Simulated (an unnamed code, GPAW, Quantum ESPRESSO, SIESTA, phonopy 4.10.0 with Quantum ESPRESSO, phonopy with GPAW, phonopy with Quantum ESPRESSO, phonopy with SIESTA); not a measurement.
## CaZr (Pm-3m): modes at Γ in several programs

Aim: the zone-centre modes of CaZr (Pm-3m) from the forces on displaced atoms, in more than one program.

Calculated with Quantum ESPRESSO 7.5; DFT PBE, plane waves, GBRV ultrasoft pseudopotentials (first level).

The structure was built from a prototype and need not be the compound's stable phase.

## 1. Starting point

Symmetry: Pm-3m, No. 221, cubic system. The conventional cell has a = 3.959 Å, b = 3.959 Å, c = 3.959 Å, α = 90.00°, β = 90.00°, γ = 90.00°. Ca has 8 Zr at 3.43 Å nearest. Zr has 8 Ca at 3.43 Å nearest. Farther neighbours are not listed.

Coordinates:

```cif
data_structure
_symmetry_space_group_name_H-M 'Pm-3m'
_symmetry_Int_Tables_number 221
_cell_length_a 3.9586
_cell_length_b 3.9586
_cell_length_c 3.9586
_cell_angle_alpha 90.000
_cell_angle_beta 90.000
_cell_angle_gamma 90.000
_cell_volume 62.03
loop_
_atom_site_label
_atom_site_type_symbol
_atom_site_symmetry_multiplicity
_atom_site_Wyckoff_symbol
_atom_site_fract_x
_atom_site_fract_y
_atom_site_fract_z
_atom_site_occupancy
Ca1 Ca 1 a 0.00000 0.00000 0.00000 1
Zr1 Zr 1 b 0.50000 0.50000 0.50000 1
```

## 2. A first look

A cheap run with smearing and empty bands tells whether the crystal has a gap, which sets the smearing width and the k meshes later on.

This step: DFT PBE, scalar-relativistic, plane waves, PAW; PAW set soft_1 (unnamed code).

File input.yaml:

```yaml
crystal:
  lattice:
    - [3.95863623, 0.0, 0.0]
    - [0.0, 3.95863623, 0.0]
    - [0.0, 0.0, 3.95863623]
  atoms:
    - { symbol: Ca, position: [0.0, 0.0, 0.0] }
    - { symbol: Zr, position: [0.5, 0.5, 0.5] }
kpoints:
  mp_grid: { grid: [4, 4, 4] }
hamiltonian:
  xc: pbe
  pseudopotentials: { kind: paw, paw: { folder: soft_1 } }
scf:
  occupations: { method: gaussian, width: 0.1 }
output:
  forces: true
  stress: true
  eigenvalues: true
```

Run with:

```bash
$ dft run input.yaml --threads 4 --pin off --max-ram 9216MiB --backend cpu --events-out ev --progress --plain --runs-dir out
```

Numbers of over 12 decimals in the logs are rounded to 6 here.

Log:

```text
Engine: dft, x86_64-unknown-linux-gnu
Pseudopotentials: kind: paw
Pseudopotential: Ca, paw, valence charge 10, recommended cutoff 420 eV (normal), soft_1/Ca.paw
Pseudopotential: Zr, paw, valence charge 12, recommended cutoff 420 eV (normal), soft_1/Zr.paw
Functional definition: PBE
  parameter kappa = 0.804
  parameter beta = 0.066725
  exchange = pbe_x(kappa = kappa, mu = beta*pi^2/3)
  correlation = pbe_c(beta = beta)
Crystal: 2 atoms, lattice volume = 62.035 Å³
Basis set: ecut = 420 eV, 1213 PW (Γ), exchange–correlation on 54×54×54 points (8 copies of the dense FFT grid, shifted against one another)
Bands: 15, of which v1, the nominal top of the filled ones, is band 11 counted from 1 (10 counted from 0)
Symmetry: 48 space group operations
Space group: Pm-3m (ITA 221), of the structure as read, at distance tolerance 4.0e-5 Å
k-points: 10 of 64
Non-local potential: Ca, projectors of the file, l = 0: 3, l = 1: 2, l = 2: 2
[...]
E_aug_tail   = -0.000030  (compensation charges beyond the density's cutoff)
  E_ewald      = -1609.178607
  E_smearing   = -0.017141  (= −TS)
  E_closure    = -0.000000  (closes the sum)
  Σ components = -5999.453191   (vs F -5999.453191, Δ=0.00e0)
--- Forces (eV/Å), atoms counted from 1 ---
  atom   1  Ca     0.00000000     0.00000000    -0.00000000
  atom   2  Zr     0.00000000    -0.00000000     0.00000000
  max |Σ_I F_I| component: 5.29e-30 eV/Å
--- Stress (GPa, compression-positive) ---
       -2.535882       0.000000      -0.000000
        0.000000      -2.535882       0.000000
        0.000000       0.000000      -2.535882
  P = ⅓ Tr σ = -2.5359 GPa (-25.359 kbar)
--- Band table (eV; the first three rows and the last of 10) ---
  k-point 0: bands = [... 7 lower, -13.2350, 3.8570, 7.2470, 7.2470, 9.8560, 9.8560, 9.8560, 12.2963]
  k-point 1: bands = [... 7 lower, -13.2345, 4.5890, 7.4372, 7.6124, 9.5686, 9.5686, 10.0663, 11.4302]
  k-point 2: bands = [... 7 lower, -13.2340, 6.0285, 6.7714, 8.1665, 9.3104, 9.3104, 10.3295, 10.4448]
  k-point 9: bands = [... 7 lower, -13.3007, 7.8017, 7.8017, 7.8017, 9.2031, 9.2031, 9.2031, 11.1149]
[key lines of the parts left out:]
SCF converged after 8 iterations
Free energy (F): -5999.453191 eV
Fermi energy:    8.398174 eV
```

Wall time 0.66 s (4 threads of Intel Xeon at 2.70GHz, shared host); peak memory 0.33 GiB; 1.6 s of CPU time.

Worked out from the results:

| Quantity | Value |
| --- | --- |
| pressure | -2.536 GPa |
| volume per atom | 31.02 Å³ |
| gap on the k-mesh | 0 eV |

No gap opens on this mesh, so smearing is kept; the start stands at -2.5 GPa.

## 3. The level's own cell, Quantum ESPRESSO PBE

A level has its own equilibrium cell, which is sought here; levels that aren't relaxed below take the first one's cell. Plane waves with GBRV ultrasoft potentials: the basis doesn't move with the atoms and converges with the cutoff.

This step: DFT PBE, plane waves, GBRV ultrasoft pseudopotentials (Quantum ESPRESSO 7.5).

File relax.py:

```python
import os
import numpy as np
from ase.io import read, write
from ase.calculators.espresso import Espresso, EspressoProfile
from ase.constraints import FixSymmetry
from ase.optimize import BFGS
from ase.filters import FrechetCellFilter

def calculator(label):
    return Espresso(profile=EspressoProfile(command='mpirun -n 4 pw.x -nk 4', pseudo_dir=os.path.abspath('pseudo')), directory=label,
                    pseudopotentials={'Ca': 'Ca.upf', 'Zr': 'Zr.upf'}, kpts=(10, 10, 10),
                    input_data=dict(ecutwfc=54.0, ecutrho=324.0, occupations='smearing', smearing='fd', degauss=0.00735, conv_thr=1e-10,
                                    mixing_beta=0.7, electron_maxstep=200, tprnfor=True, tstress=True, disk_io='none'))

atoms = read('POSCAR')
atoms.set_constraint(FixSymmetry(atoms, symprec=1e-3))
atoms.calc = calculator('relax')
opt = BFGS(FrechetCellFilter(atoms), trajectory='relax.traj')
if not opt.run(fmax=0.002, steps=80):
    raise RuntimeError('relaxation not converged')
print('cell', atoms.cell.cellpar().round(4), 'volume per atom', round(atoms.get_volume() / len(atoms), 4))
```

File POSCAR:

```
Ca Zr
 1.0000000000000000
     3.9586362300000002    0.0000000000000000    0.0000000000000000
     0.0000000000000000    3.9586362300000002    0.0000000000000000
     0.0000000000000000    0.0000000000000000    3.9586362300000002
 Ca  Zr 
   1   1
Direct
  0.0000000000000000  0.0000000000000000  0.0000000000000000
  0.4999999999999999  0.4999999999999999  0.4999999999999999
```

Run with:

```bash
$ python relax.py
```

Log:

```text
[clock times left out]
Step          Energy          fmax
BFGS:    0    -2367.226800        0.501287
BFGS:    1    -2367.236736        0.426677
BFGS:    2    -2367.261627        0.025595
BFGS:    3    -2367.261723        0.001117
cell [ 3.869  3.869  3.869 90.    90.    90.   ] volume per atom 28.9583
```

The steps of the relaxation:

```
step  energy less that of the first step (eV)  volume (Å³)
   1                                   0.0000        62.03
   2                                  -0.0099        61.37
   3                                  -0.0348        57.72
   4                                  -0.0349        57.92
```

```
conventional cell, symmetrised  before  after  change
                         a (Å)   3.959  3.869  -2.3 %
                         b (Å)   3.959  3.869  -2.3 %
                         c (Å)   3.959  3.869  -2.3 %
              volume (Å³/atom)   31.02  28.96  -6.6 %
```

Final coordinates:

```
CELL_PARAMETERS angstrom
3.86902 0.00000 0.00000
0.00000 3.86902 0.00000
0.00000 0.00000 3.86902
ATOMIC_POSITIONS crystal
Ca 0.00000 0.00000 0.00000
Zr 0.50000 0.50000 0.50000
```

Numbers from this step:

* volume per atom: 28.96 Å³

The cutoff is raised for this step, since the stress converges more slowly than the forces and a low one would shrink the cell.

## 4. Displaced cells, Quantum ESPRESSO PBE (own cell)

At the zone centre all cells move alike, so single atoms of the unit cell are moved, by 0.01 Å along the few directions that symmetry leaves unlike.

File forces.py:

```python
import os
import numpy as np
from ase.io import read, write
from ase.calculators.espresso import Espresso, EspressoProfile
from glob import glob

def calculator(label):
    return Espresso(profile=EspressoProfile(command='mpirun -n 4 pw.x -nk 4', pseudo_dir=os.path.abspath('pseudo')), directory=label,
                    pseudopotentials={'Ca': 'Ca.upf', 'Zr': 'Zr.upf'}, kpts=(10, 10, 10),
                    input_data=dict(ecutwfc=40.0, ecutrho=240.0, occupations='smearing', smearing='fd', degauss=0.00735, conv_thr=1e-10,
                                    mixing_beta=0.7, electron_maxstep=200, tprnfor=True, tstress=False, disk_io='none'))

forces = []
for name in sorted(glob('POSCAR-*')):
    atoms = read(name, format='vasp')
    atoms.calc = calculator(name.replace('POSCAR', 'disp'))
    forces.append(atoms.get_forces())
    print(name, 'energy', round(atoms.get_potential_energy(), 6), 'eV  largest force', round(float(abs(forces[-1]).max()), 5), 'eV/A', flush=True)
np.save('forces.npy', np.array(forces))
```

File POSCAR:

```
Ca Zr
 1.0000000000000000
     3.8690185999999991    0.0000000000000000    0.0000000000000000
     0.0000000000000000    3.8690185999999991    0.0000000000000000
     0.0000000000000000    0.0000000000000000    3.8690185999999991
 Ca  Zr 
   1   1
Direct
  0.0000000000000000  0.0000000000000000  0.0000000000000000
  0.5000000000000000  0.5000000000000000  0.5000000000000000
```

File displace.py:

```python
import phonopy
from phonopy.interface.calculator import read_crystal_structure, write_supercells_with_displacements

cell, info = read_crystal_structure('POSCAR', interface_mode='vasp')
ph = phonopy.Phonopy(cell, supercell_matrix=[1, 1, 1], primitive_matrix='P')
ph.generate_displacements(distance=0.01)
write_supercells_with_displacements('vasp', ph.supercell, ph.supercells_with_displacements)
ph.save('phonopy_disp.yaml')
print(len(ph.supercells_with_displacements), 'displaced supercells of', len(ph.supercell), 'atoms')
```

Run with:

```bash
$ python displace.py
$ python forces.py
```

Log:

```text
POSCAR-001 energy -2367.259683 eV  largest force 0.03522 eV/A
POSCAR-002 energy -2367.259683 eV  largest force 0.03521 eV/A
```

The largest force component is 0.035 eV/Å. The forces are taken at 40 Ry, well under the cutoff of the relaxation, so they carry a larger basis error.

## 5. From forces to phonons, Quantum ESPRESSO PBE (own cell)

Forces over shifts give the constants, symmetry fills in the rest, and the drift of the forces is removed so that the acoustic modes vanish at Γ.

File phonons.py:

```python
import numpy as np
import phonopy

ph = phonopy.load('phonopy_disp.yaml', produce_fc=False, is_nac=False)
f = np.load('forces.npy')
ph.forces = f - f.mean(axis=1, keepdims=True)
ph.produce_force_constants()
ph.symmetrize_force_constants()
ph.run_qpoints([[0, 0, 0]])
print('THz', np.round(ph.qpoints.frequencies[0], 3))
ph.set_irreps([0, 0, 0], degeneracy_tolerance=0.05)
ph.show_irreps()
```

Run with:

```bash
$ python phonons.py
```

Log:

```text
THz [0.   0.   0.   5.56 5.56 5.56]

-------------------------------
  Irreducible representations
-------------------------------
q-point: [0. 0. 0.]
Point group: m-3m
Point group at q-point: m-3m

Original rotation matrices:

     1         2         3         4         5         6
 --------  --------  --------  --------  --------  --------
  1  0  0  -1  0  0   0 -1  0   0  1  0  -1  0  0   1  0  0
  0  1  0   0 -1  0   1  0  0  -1  0  0   0 -1  0   0  1  0
  0  0  1   0  0 -1   0  0  1   0  0 -1   0  0  1   0  0 -1

     7         8         9        10        11        12
 --------  --------  --------  --------  --------  --------
  0  1  0   0 -1  0   1  0  0  -1  0  0   0 -1  0   0  1  0
 -1  0  0   1  0  0   0 -1  0   0  1  0  -1  0  0   1  0  0
  0  0  1   0  0 -1   0  0 -1   0  0  1   0  0 -1   0  0  1

    13        14        15        16        17        18
 --------  --------  --------  --------  --------  --------
 -1  0  0   1  0  0   0  1  0   0 -1  0   0  0  1   0  0 -1
  0  1  0   0 -1  0   1  0  0  -1  0  0   1  0  0  -1  0  0
  0  0 -1   0  0  1   0  0 -1   0  0  1   0  1  0   0 -1  0

    19        20        21        22        23        24
 --------  --------  --------  --------  --------  --------
  0  0  1   0  0 -1   0  0  1   0  0 -1   0  0  1   0  0 -1
  0 -1  0   0  1  0  -1  0  0   1  0  0   0  1  0   0 -1  0
  1  0  0  -1  0  0   0 -1  0   0  1  0  -1  0  0   1  0  0

    25        26        27        28        29        30
 --------  --------  --------  --------  --------  --------
  0  0 -1   0  0  1   0  0 -1   0  0  1   0  0 -1   0  0  1
  1  0  0  -1  0  0   0 -1  0   0  1  0  -1  0  0   1  0  0
  0 -1  0   0  1  0  -1  0  0   1  0  0   0  1  0   0 -1  0

    31        32        33        34        35        36
 --------  --------  --------  --------  --------  --------
  0  0 -1   0  0  1   0  1  0   0 -1  0   1  0  0  -1  0  0
[...]
37        38        39        40        41        42
 --------  --------  --------  --------  --------  --------
[...]
43        44        45        46        47        48
 --------  --------  --------  --------  --------  --------
[...]
Transformation matrix:

 1.000  0.000  0.000
 0.000  1.000  0.000
 0.000  0.000  1.000

Rotation matrices after transformation matrix:

     E         i        C4        S4       C4^2       sgh
 --------  --------  --------  --------  --------  --------
[...]
C4        S4       C4^2       sgh       C2        sgd
 --------  --------  --------  --------  --------  --------
[...]
C4^2       sgh       C2        sgd       C3        S6
 --------  --------  --------  --------  --------  --------
[...]
C2        sgd       C3        S6        C4        S4
 --------  --------  --------  --------  --------  --------
[...]
C3        S6        C2        sgd       C3        S6
 --------  --------  --------  --------  --------  --------
[...]
C4        S4        C3        S6        C4        S4
 --------  --------  --------  --------  --------  --------
[...]
0  1  0   0 -1  0   0  0  1   0  0 -1   0  0  1   0  0 -1
  1  0  0  -1  0  0   1  0  0  -1  0  0   0 -1  0   0  1  0

    C3        S6        C2        sgd       C3        S6
 --------  --------  --------  --------  --------  --------
  0 -1  0   0  1  0  -1  0  0   1  0  0   0 -1  0   0  1  0
  0  0  1   0  0 -1   0  0  1   0  0 -1   0  0 -1   0  0  1
 -1  0  0   1  0  0   0  1  0   0 -1  0   1  0  0  -1  0  0

    C2        sgd       C3        S6        C4        S4
 --------  --------  --------  --------  --------  --------
 -1  0  0   1  0  0   0  1  0   0 -1  0   1  0  0  -1  0  0
  0  0 -1   0  0  1   0  0 -1   0  0  1   0  0 -1   0  0  1
  0 -1  0   0  1  0  -1  0  0   1  0  0   0  1  0   0 -1  0

Character table:

  1 (   0.000): T1u
    ( 3,   0.0) ( 3, 180.0) ( 1,   0.0) ( 1, 180.0) ( 1, 180.0) ( 1,   0.0)
    ( 1,   0.0) ( 1, 180.0) ( 1, 180.0) ( 1,   0.0) ( 1, 180.0) ( 1,   0.0)
    ( 1, 180.0) ( 1,   0.0) ( 1, 180.0) ( 1,   0.0) ( 0,   0.0) ( 0,   0.0)
    ( 1, 180.0) ( 1,   0.0) ( 0,   0.0) ( 0,   0.0) ( 1,   0.0) ( 1, 180.0)
    ( 0,   0.0) ( 0,   0.0) ( 1, 180.0) ( 1,   0.0) ( 0,   0.0) ( 0,   0.0)
    ( 1,   0.0) ( 1, 180.0) ( 0,   0.0) ( 0,   0.0) ( 1,   0.0) ( 1, 180.0)
    ( 0,   0.0) ( 0,   0.0) ( 1, 180.0) ( 1,   0.0) ( 0,   0.0) ( 0,   0.0)
    ( 1, 180.0) ( 1,   0.0) ( 0,   0.0) ( 0,   0.0) ( 1,   0.0) ( 1, 180.0)

  4 (   5.560): T1u
    ( 3,   0.0) ( 3, 180.0) ( 1,   0.0) ( 1, 180.0) ( 1, 180.0) ( 1,   0.0)
    ( 1,   0.0) ( 1, 180.0) ( 1, 180.0) ( 1,   0.0) ( 1, 180.0) ( 1,   0.0)
    ( 1, 180.0) ( 1,   0.0) ( 1, 180.0) ( 1,   0.0) ( 0,   0.0) ( 0,   0.0)
    ( 1, 180.0) ( 1,   0.0) ( 0,   0.0) ( 0,   0.0) ( 1,   0.0) ( 1, 180.0)
    ( 0,   0.0) ( 0,   0.0) ( 1, 180.0) ( 1,   0.0) ( 0,   0.0) ( 0,   0.0)
    ( 1,   0.0) ( 1, 180.0) ( 0,   0.0) ( 0,   0.0) ( 1,   0.0) ( 1, 180.0)
    ( 0,   0.0) ( 0,   0.0) ( 1, 180.0) ( 1,   0.0) ( 0,   0.0) ( 0,   0.0)
    ( 1, 180.0) ( 1,   0.0) ( 0,   0.0) ( 0,   0.0) ( 1,   0.0) ( 1, 180.0)
```

Worked out from the results:

- highest optical zone-centre mode (no LO-TO term): 185.5 cm⁻¹
- lowest optical zone-centre mode: 185.5 cm⁻¹

No LO-TO term; unit eigenvectors of the mass-weighted matrix. The modes at Γ (shares of kinetic energy by element, %):

```
mode  frequency (cm⁻¹)  symmetry  Ca %  Zr %
   1               0.0       T1u    31    69
   2               0.0       T1u    31    69
   3               0.0       T1u    31    69
   4             185.5       T1u    69    31
   5             185.5       T1u    69    31
   6             185.5       T1u    69    31
```

Displacements in mode 6 (185.5 cm⁻¹), the largest set to 1:
```
Ca1  0.00  1.00  0.00
Zr2  0.00 -0.44  0.00
```

The lowest optical mode at Γ lies at 185 cm⁻¹.

## 6. The level's own cell, GPAW PBE

A level has its own equilibrium cell, which is sought here; levels that aren't relaxed below take the first one's cell. Plane waves don't move with the atoms and converge with the cutoff; the PAW setups add fixed atomic parts.

This step: DFT PBE, scalar-relativistic, plane waves, GPAW PAW setups (GPAW 26.7.0).

File relax.py:

```python
import os
import numpy as np
from ase.io import read, write
from gpaw import GPAW, PW, FermiDirac
from ase.constraints import FixSymmetry
from ase.optimize import BFGS
from ase.filters import FrechetCellFilter

def calculator(label):
    return GPAW(mode=PW(650), xc='PBE', kpts={'size': (12, 12, 12), 'gamma': True}, occupations=FermiDirac(0.1),
                convergence={'forces': 1e-4, 'density': 1e-7}, maxiter=200, txt=label + '.txt')

atoms = read('POSCAR')
atoms.set_constraint(FixSymmetry(atoms, symprec=1e-3))
atoms.calc = calculator('relax')
opt = BFGS(FrechetCellFilter(atoms), trajectory='relax.traj')
if not opt.run(fmax=0.002, steps=80):
    raise RuntimeError('relaxation not converged')
print('cell', atoms.cell.cellpar().round(4), 'volume per atom', round(atoms.get_volume() / len(atoms), 4))
```

POSCAR is that of step 4.

Run with:

```bash
$ mpirun -n 4 gpaw python relax.py
```

Log:

```text
[clock times left out]
Step          Energy          fmax
BFGS:    0       -8.237456        0.021060
BFGS:    1       -8.237480        0.017584
BFGS:    2       -8.237547        0.000006
cell [ 3.8725  3.8725  3.8725 90.     90.     90.    ] volume per atom 29.0375
cell [ 3.8725  3.8725  3.8725 90.     90.     90.    ] volume per atom 29.0375
cell [ 3.8725  3.8725  3.8725 90.     90.     90.    ] volume per atom 29.0375
cell [ 3.8725  3.8725  3.8725 90.     90.     90.    ] volume per atom 29.0375
```

Little changed from the start: no atom moved by 0.005 Å and no cell edge by 0.1 %.

Numbers from this step:

```
volume per atom : 29.04 Å³
```

Its volume is 0.3 % above that of the first level. The cutoff is raised for this step, since the stress converges more slowly than the forces and a low one would shrink the cell.

## 7. Forces on displaced atoms, GPAW PBE (own cell)

File forces.py:

```python
import os
import numpy as np
from ase.io import read, write
from gpaw import GPAW, PW, FermiDirac
from glob import glob
from ase.parallel import parprint, world

def calculator(label):
    return GPAW(mode=PW(500), xc='PBE', kpts={'size': (12, 12, 12), 'gamma': True}, occupations=FermiDirac(0.1),
                convergence={'forces': 1e-4, 'density': 1e-7}, maxiter=200, txt=label + '.txt')

forces = []
for name in sorted(glob('POSCAR-*')):
    atoms = read(name, format='vasp')
    atoms.calc = calculator(name.replace('POSCAR', 'disp'))
    forces.append(atoms.get_forces())
    parprint(name, 'energy', round(atoms.get_potential_energy(), 6), 'eV  largest force', round(float(abs(forces[-1]).max()), 5), 'eV/A', flush=True)
if world.rank == 0:
    np.save('forces.npy', np.array(forces))
```

File POSCAR:

```
Ca Zr
 1.0000000000000000
     3.8725461999999999    0.0000000000000000    0.0000000000000000
     0.0000000000000000    3.8725461999999999    0.0000000000000000
     0.0000000000000000    0.0000000000000000    3.8725461999999999
 Ca  Zr 
   1   1
Direct
  0.0000000000000000  0.0000000000000000  0.0000000000000000
  0.5000000000000000  0.5000000000000000  0.5000000000000000
```

displace.py is that of step 4.

Run with:

```bash
$ python displace.py
$ mpirun -n 4 gpaw python forces.py
```

Log:

```text
POSCAR-001 energy -8.169221 eV  largest force 0.03534 eV/A
POSCAR-002 energy -8.169221 eV  largest force 0.03533 eV/A
```

Worked out from the results:

- net force left over, by displaced cell: 1.00e-5, 0 eV/Å

The largest force component is 0.035 eV/Å.

(Part 1 of 2 ends here.)

[Host names and launcher messages were left out of these logs when they were recorded.]

[Logs are printed without paths, hosts, clocks, repeated set-up lines and the standing remarks that a program may print on its own settings, such as how far it seeks lower states.]

[Hosts, paths, dates, database ids (printed as entryN), source tags and the programs' standing remarks are cut or masked in the printed files.]
